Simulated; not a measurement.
# Simulated STM of Pd(322), part 3 of 3

What would an STM show on Pd(322) at several biases?

Plane-wave DFT, PBE, built-in PAW (the session's first sound run).

So far, work function, upper face (eV): step 2 (relaxing the slab) 5.09; step 3 (images and spectra) 5.11.

## Step 4: Another functional: hamiltonian.xc = "r2scan"

This step: plane-wave DFT, r2SCAN, built-in PAW; Tersoff-Hamann images, but for the change named below.

The geometry is kept and the functional is r2SCAN; other changes against the main runs: but for the change named below files and cutoff 420 → 500.

The input, input.yaml:

```yaml
crystal:
  lattice:
    - [2.75064538, 0.0, 0.0]
    - [0.0, 11.34120144, 0.0]
    - [0.0, 0.0, 25.9629040232]
  atoms:
    - { symbol: Pd, position: [0.5, 0.38235294, 0.3273901869] }
    - { symbol: Pd, position: [0.0, 0.17647059, 0.3455596409] }
    - { symbol: Pd, position: [0.5, 0.97058824, 0.3637290949] }
    - { symbol: Pd, position: [0.0, 0.76470588, 0.3818985489] }
    - { symbol: Pd, position: [0.5, 0.55882353, 0.4000680029] }
    - { symbol: Pd, position: [0.0, 0.35294118, 0.4182374569] }
    - { symbol: Pd, position: [0.5, 0.1456938299, 0.4391369846] }
    - { symbol: Pd, position: [0.0, 0.9395839268, 0.4572530087] }
    - { symbol: Pd, position: [0.5, 0.7327905499, 0.474837742] }
    - { symbol: Pd, position: [0.0, 0.5261190913, 0.4933422379] }
    - { symbol: Pd, position: [0.5, 0.3198022355, 0.512550378] }
    - { symbol: Pd, position: [0.0, 0.1154297579, 0.5326514083] }
    - { symbol: Pd, position: [0.5, 0.9089423314, 0.5498778868] }
    - { symbol: Pd, position: [0.0, 0.7022413438, 0.5672911722] }
    - { symbol: Pd, position: [0.5, 0.4939666856, 0.5853394854] }
    - { symbol: Pd, position: [0.0, 0.2873859785, 0.6090755301] }
    - { symbol: Pd, position: [0.5, 0.0828320771, 0.6260067365] }
    - { symbol: Pd, position: [0.0, 0.8781943365, 0.6431996399] }
    - { symbol: Pd, position: [0.5, 0.6742784177, 0.6601792334] }
    - { symbol: Pd, position: [0.0, 0.4689011514, 0.6762518161] }
kpoints:
  mp_grid: { grid: [22, 6, 1] }
hamiltonian:
  xc: r2scan
scf:
  occupations: { method: fermi_dirac, width: 0.05 }
  convergence: { dr2_threshold: 1.0e-09 }
  n_extra_bands: 38
efield:
  axis: 3
  dipole_correction: true
  ramp_position: 0.97
  ramp_width: 0.06
output:
  band_densities: [{ e_range: [-0.5, 0] }, { e_range: [0, 0.5] }]
  write_potential: true
  write_density: true
  volumetric_format: npy
```

The run is started by

```
$ dft run input.yaml --threads 4 --pin off --max-ram 12288MiB --backend cpu --events-out ev --progress --plain --runs-dir out
```

Numbers of over 12 decimals in the logs are rounded to 6 here.

The log of the run:

```text
[...]
Crystal: 20 atoms, lattice volume = 809.929 Å³
Basis set: ecut = 500 eV, 20393 PW (Γ), exchange–correlation on 96×360×768 points (64 copies of the dense FFT grid, shifted against one another)
Bands: 218, of which v1, the nominal top of the filled ones, is band 180 counted from 1 (179 counted from 0)
Symmetry: 2 space group operations
[...]
k-points: 48 of 132 (time reversal used)
[...]
SCF iter   1: F=—  HF=-139708.178332 eV  |F-HF|=—  |Δ(HF+E_count)|=         —  Δρ=1.57e-2  dr2=5.25e0  dr2_τ=2.40e-1  ethr=1.77e-3  p=-0.003 e·Å  D=-7.63e-4 V/Å  ΔV_dip=0.02 eV  dr2_dipole=5.44e-4  V_vac-E_F(+/−)=5.19/5.17 eV  ⟨swp⟩=7.2  Hψ=43601  notcnv=0  defer=648
[...]
SCF iter  25: F=-139708.292094 eV  HF=-139708.292094 eV  |F-HF|=2.91e-11  |Δ(HF+E_count)|=  2.04e-10  Δρ=6.74e-8  dr2=1.22e-10  dr2_τ=2.60e-12  ethr=1.00e-12  p=-0.005 e·Å  D=-1.09e-3 V/Å  ΔV_dip=0.03 eV  dr2_dipole=5.15e-13  V_vac-E_F(+/−)=5.11/5.08 eV  ⟨swp⟩=2.6  Hψ=23925  notcnv=0
SCF 1 converged in 25 iterations: F = -139708.292094 eV  dr2 = 1.22e-10
[...]
WARN: The input density's exchange-correlation potential varies sharply where the density is thin. Do not read a vacuum level from v_tot or v_xc, or from such a field of the output density. On a cell that repeats whose density bears no net charge and no dipole along the vacuum's axis use v_es (v_loc + v_h of the components); under efield.dipole_correction with no amplitude use v_es + v_field, which holds any external [...]
SCF converged after 25 iterations
an eigenvalue changed by more than its tolerance at an iteration that met the thresholds in force, so the SCF went on 2 times, its first undamped step at iteration 16: the last check found none over its tolerance
Free energy (F): -139708.292094 eV
[...]
Internal energy: -139707.944342 eV  (E = F + TS)
E sigma→0 (E₀):  -139708.118218 eV
Entropy (-TS):   -0.347752 eV (-17.388 meV/atom)
Fermi energy:    3.876062 eV
Dipole field:    D = -0.001094 V/Å  (p = -0.004895 e·Å, saw-weighted, corrected)
Work function:   Φ+ = 5.1063 eV   Φ− = 5.0779 eV
[...]
--- Band table (eV; the first three rows and the last of 48) ---
  k-point 0: bands = [... 176 lower, 3.6188, 3.7241, 3.7420, 3.7654, 3.7858, 3.8016, 3.8322, 3.8516, ... 34 higher]
  k-point 1: bands = [... 176 lower, 3.6694, 3.7113, 3.7161, 3.7430, 3.7636, 3.8089, 3.8168, 3.8366, ... 34 higher]
  k-point 2: bands = [... 176 lower, 3.5941, 3.6719, 3.7064, 3.7255, 3.7404, 3.7445, 3.7649, 3.8100, ... 34 higher]
  k-point 47: bands = [... 176 lower, 4.1483, 4.1582, 4.2151, 4.2538, 6.4100, 6.4124, 6.4442, 6.4511, ... 34 higher]
--- Band densities, each state counted as filled ---
  window                                       electrons  max residual (eV)  cut levels
  e_range: [-0.5, 0]                           24.545455             3.3e-6           0
  e_range: [0, 0.5]                             9.575758             1.2e-5           0
```

Wall time 12 min (4 threads of Intel Xeon Platinum 8488C (Sapphire Rapids), shared host); peak memory 9.7 GiB; 46 min of CPU time.

This step gave:

```
energy at zero smearing        : -139708.1182 eV
work function, upper face      : 5.106 eV
work function, lower face      : 5.078 eV
dipole along the normal        : -0.004895 e·Å
decay constant at -0.5 V       : 1.286 Å⁻¹
decay constant at +0.5 V       : 1.194 Å⁻¹
step between the vacuum levels : 0.02839 eV
```

The work function comes to 5.11 eV, -0.01 eV from the first level.

## Step 5: Another functional: hamiltonian.xc = "lda"

This step: plane-wave DFT, LDA, built-in PAW; Tersoff-Hamann images, but for the change named below.

The geometry is kept and the functional is LDA; other changes against the main runs: but for the change named below files.

input.yaml, as its differences from that of step 4:

```diff
@@ -29,3 +29,3 @@
 hamiltonian:
-  xc: r2scan
+  xc: lda
 scf:
```

The log of the run:

```text
[...]
Crystal: 20 atoms, lattice volume = 809.929 Å³
Basis set: ecut = 420 eV, 15939 PW (Γ)
Bands: 218, of which v1, the nominal top of the filled ones, is band 180 counted from 1 (179 counted from 0)
Symmetry: 2 space group operations
[...]
k-points: 48 of 132 (time reversal used)
[...]
SCF iter   1: F=—  HF=-136883.252557 eV  |F-HF|=—  |Δ(HF+E_count)|=         —  Δρ=1.42e-2  dr2=7.74e0  ethr=1.77e-3  p=-0.003 e·Å  D=-7.63e-4 V/Å  ΔV_dip=0.02 eV  dr2_dipole=2.26e-5  V_vac-E_F(+/−)=5.03/5.01 eV  ⟨swp⟩=7.8  Hψ=44085  notcnv=0  defer=646
[...]
SCF iter  15: F=-136882.940557 eV  HF=-136882.940557 eV  |F-HF|=1.16e-10  |Δ(HF+E_count)|=  6.98e-10  Δρ=1.94e-7  dr2=9.51e-10  ethr=1.00e-12  p=-0.005 e·Å  D=-1.04e-3 V/Å  ΔV_dip=0.03 eV  dr2_dipole=5.05e-12  V_vac-E_F(+/−)=5.52/5.50 eV  ⟨swp⟩=18.2  Hψ=43464  notcnv=0
SCF 1 converged in 15 iterations: F = -136882.940557 eV  dr2 = 9.51e-10
[...]
SCF converged after 15 iterations
Free energy (F): -136882.940557 eV
[...]
Internal energy: -136882.554885 eV  (E = F + TS)
E sigma→0 (E₀):  -136882.747721 eV
Entropy (-TS):   -0.385671 eV (-19.284 meV/atom)
Fermi energy:    3.564185 eV
Dipole field:    D = -0.001039 V/Å  (p = -0.004649 e·Å, saw-weighted, corrected)
Work function:   Φ+ = 5.5249 eV   Φ− = 5.4980 eV
[...]
--- Band table (eV; the first three rows and the last of 48) ---
  k-point 0: bands = [... 176 lower, 3.3457, 3.4387, 3.4637, 3.4732, 3.4975, 3.5221, 3.5514, 3.5787, ... 34 higher]
  k-point 1: bands = [... 176 lower, 3.3384, 3.3799, 3.4540, 3.4701, 3.4762, 3.4957, 3.5306, 3.5392, ... 34 higher]
  k-point 2: bands = [... 176 lower, 3.2973, 3.3740, 3.4023, 3.4116, 3.4661, 3.4776, 3.4980, 3.5172, ... 34 higher]
  k-point 47: bands = [... 176 lower, 3.8238, 3.8312, 3.8867, 3.9238, 5.8041, 5.8054, 5.8412, 5.8491, ... 34 higher]
--- Band densities, each state counted as filled ---
  window                                       electrons  max residual (eV)  cut levels
  e_range: [-0.5, 0]                           25.833333             3.7e-6           0
  e_range: [0, 0.5]                            10.090909             1.4e-4           0
```

The job ended after 4.9 min (4 threads; peak memory 9.2 GiB).

This step gave:

```yaml
energy_at_zero_smearing: -136882.7477 eV
work_function_upper_face: 5.525 eV
work_function_lower_face: 5.498 eV
dipole_along_the_normal: -0.004649 e·Å
decay_constant_at_minus_0p5_v: 1.316 Å⁻¹
decay_constant_at_plus_0p5_v: 1.227 Å⁻¹
step_between_the_vacuum_levels: 0.02696 eV
```

The work function comes to 5.52 eV, +0.41 eV from the first level.

## Step 6: The same run with other settings

This step: plane-wave DFT, PBE, built-in PAW; Tersoff-Hamann images.

A run with a changed input: it repeats the earlier run that gave the images with kpoints.mp_grid.grid from [22, 6, 1] to [6, 2, 1]; its output block differs too.

input.yaml, as its differences from that of step 5:

```diff
@@ -27,5 +27,5 @@
 kpoints:
-  mp_grid: { grid: [22, 6, 1] }
+  mp_grid: { grid: [6, 2, 1] }
 hamiltonian:
-  xc: lda
+  xc: pbe
 scf:
```

The log of the run:

```text
[...]
Crystal: 20 atoms, lattice volume = 809.929 Å³
Basis set: ecut = 420 eV, 15939 PW (Γ)
Bands: 218, of which v1, the nominal top of the filled ones, is band 180 counted from 1 (179 counted from 0)
Symmetry: 2 space group operations
[...]
k-points: 8 of 12
[...]
SCF iter   1: F=—  HF=-139451.384386 eV  |F-HF|=—  |Δ(HF+E_count)|=         —  Δρ=1.10e-2  dr2=6.56e0  ethr=1.77e-3  p=-0.003 e·Å  D=-7.63e-4 V/Å  ΔV_dip=0.02 eV  dr2_dipole=1.08e-3  V_vac-E_F(+/−)=4.83/4.81 eV  ⟨swp⟩=7.5  Hψ=7278  notcnv=0  defer=110
[...]
SCF iter  16: F=-139451.244983 eV  HF=-139451.244983 eV  |F-HF|=4.37e-10  |Δ(HF+E_count)|=    0.00e0  Δρ=1.32e-7  dr2=5.16e-10  ethr=1.00e-12  p=-0.005 e·Å  D=-1.01e-3 V/Å  ΔV_dip=0.03 eV  dr2_dipole=1.12e-11  V_vac-E_F(+/−)=5.08/5.05 eV  ⟨swp⟩=16.9  Hψ=6713  notcnv=0
SCF 1 converged in 16 iterations: F = -139451.244983 eV  dr2 = 5.16e-10
[...]
SCF converged after 16 iterations
Free energy (F): -139451.244983 eV
[...]
Internal energy: -139450.828381 eV  (E = F + TS)
E sigma→0 (E₀):  -139451.036682 eV
Entropy (-TS):   -0.416602 eV (-20.830 meV/atom)
Fermi energy:    3.970518 eV
Dipole field:    D = -0.001004 V/Å  (p = -0.004495 e·Å, saw-weighted, corrected)
Work function:   Φ+ = 5.0806 eV   Φ− = 5.0545 eV
[...]
--- Band table (eV; the first three rows and the last of 8) ---
  k-point 0: bands = [... 176 lower, 3.7514, 3.8590, 3.8625, 3.8739, 3.8961, 3.9219, 3.9537, 3.9778, ... 34 higher]
  k-point 1: bands = [... 176 lower, 3.7001, 3.7899, 3.8242, 3.8425, 3.8753, 3.8778, 3.8959, 3.9355, ... 34 higher]
  k-point 2: bands = [... 176 lower, 3.6113, 3.6712, 3.7271, 3.7972, 3.8225, 3.8863, 3.9310, 3.9384, ... 34 higher]
  k-point 7: bands = [... 176 lower, 4.2398, 4.2470, 4.3123, 4.3524, 6.2742, 6.2758, 6.3103, 6.3190, ... 34 higher]
--- Band densities, each state counted as filled ---
  window                                       electrons  max residual (eV)  cut levels
  e_range: [-0.5, 0]                           26.166667             1.8e-6           0
  e_range: [0, 0.5]                            10.166667             8.3e-6           0
```

It took 43 s on 4 threads; peak memory 3.8 GiB; 2.7 min of CPU time.

```csv
quantity,this run,earlier run,difference
"work function, upper face (eV)",5.081,5.112,-0.031
"work function, lower face (eV)",5.055,5.086,-0.031
dipole along the normal (e·Å),-0.004495,-0.004426,-6.9e-5
decay constant at -0.5 V (Å⁻¹),1.314,1.262,0.052
decay constant at +0.5 V (Å⁻¹),1.168,1.176,-0.0085
```

What moves beyond 0.01 in its unit (for the dipole 0.5 % and 5e-5 e·Å): decay constant at -0.5 V (+0.0521 Å⁻¹), work function, lower face (-0.0314 eV), work function, upper face (-0.031 eV) and dipole along the normal (-6.88e-05 e·Å).

The change shows in the results, which are not taken further.

## Step 7: Varying the input

An input spoilt on purpose, to show how the run answers: it repeats the earlier run that gave the images with basis.ecutwfc to 400 K, and scf.max_iter set to 75; its output block differs too.

input.yaml, as its differences from that of step 6:

```diff
@@ -27,3 +27,3 @@
 kpoints:
-  mp_grid: { grid: [6, 2, 1] }
+  mp_grid: { grid: [22, 6, 1] }
 hamiltonian:
@@ -34,2 +34,3 @@
   n_extra_bands: 38
+  max_iter: 75
 efield:
@@ -44 +45,3 @@
   volumetric_format: npy
+basis:
+  ecutwfc: "400 K"
```

The log of the run:

```text
Error: inconsistent input (scf.n_extra_bands, basis.ecutwfc, kpoints): n_bands = 218 exceeds the smallest per-k basis n_pw = 0 (k-point 2, counted from 0 among those solved) — raise basis.ecutwfc
```

The job ended after 0.05 s (4 threads; peak memory 0.094 GiB).

The program refused the input before any cycle.

The program's message: “Error: inconsistent input (scf.n_extra_bands, basis.ecutwfc, kpoints): n_bands = 218 exceeds the smallest per-k basis n_pw = 0 (k-point 2, counted from 0 among those solved) — raise basis.ecutwfc”

The fault put into the input: a cutoff in the wrong unit.

## Step 8: What came out

| Property | Result |
| --- | --- |
| work function | 5.11 eV |
| filled states, sample bias -0.1 V, setpoint the mean density at 4 Å | corrugation 1.3 Å, highest over Pd |
| filled states, sample bias -0.5 V, setpoint the mean density at 4 Å | corrugation 1.3 Å, highest over Pd |
| filled states, sample bias -1 V, setpoint the mean density at 4 Å | corrugation 1.2 Å, highest over Pd |
| empty states, sample bias +0.1 V, setpoint the mean density at 4 Å | corrugation 1.4 Å, highest over Pd |
| empty states, sample bias +0.5 V, setpoint the mean density at 4 Å | corrugation 1.2 Å, highest over Pd |
| empty states, sample bias +1 V, setpoint the mean density at 2.5 Å | corrugation 1.4 Å, highest over Pd |
| empty states, sample bias +1 V, setpoint the mean density at 4 Å | corrugation 1.1 Å, highest over Pd |

In words: The bright spots lie over Pd in the filled states and over Pd in the empty states, with corrugations from 1.1 to 1.4 Å. Between 3 and 5 Å the density falls as exp(−2κz) with κ from 1.13 to 1.29 Å⁻¹, so the current drops by a factor of 9.6 to 13 per ångström. On this stepped face the corrugation is mostly the profile of the step. Windows of 0.1 eV or less hold few states of the mesh, so their images are sensitive to sampling. The Tersoff-Hamann model takes an s-wave tip and leaves out forces between tip and sample. Images nearer than 3 Å are at the edge of what it can describe. The in-plane cell was held at the value typed in, not relaxed. Spin-orbit coupling is left out, which matters for the bands of elements this heavy.

[Logs are printed without paths, hosts, clocks, repeated set-up lines and the standing remarks that a program may print on its own settings, such as how far it seeks lower states.]

[Hosts, paths, dates, database ids (printed as entryN), source tags and the programs' standing remarks are cut or masked in the printed files.]
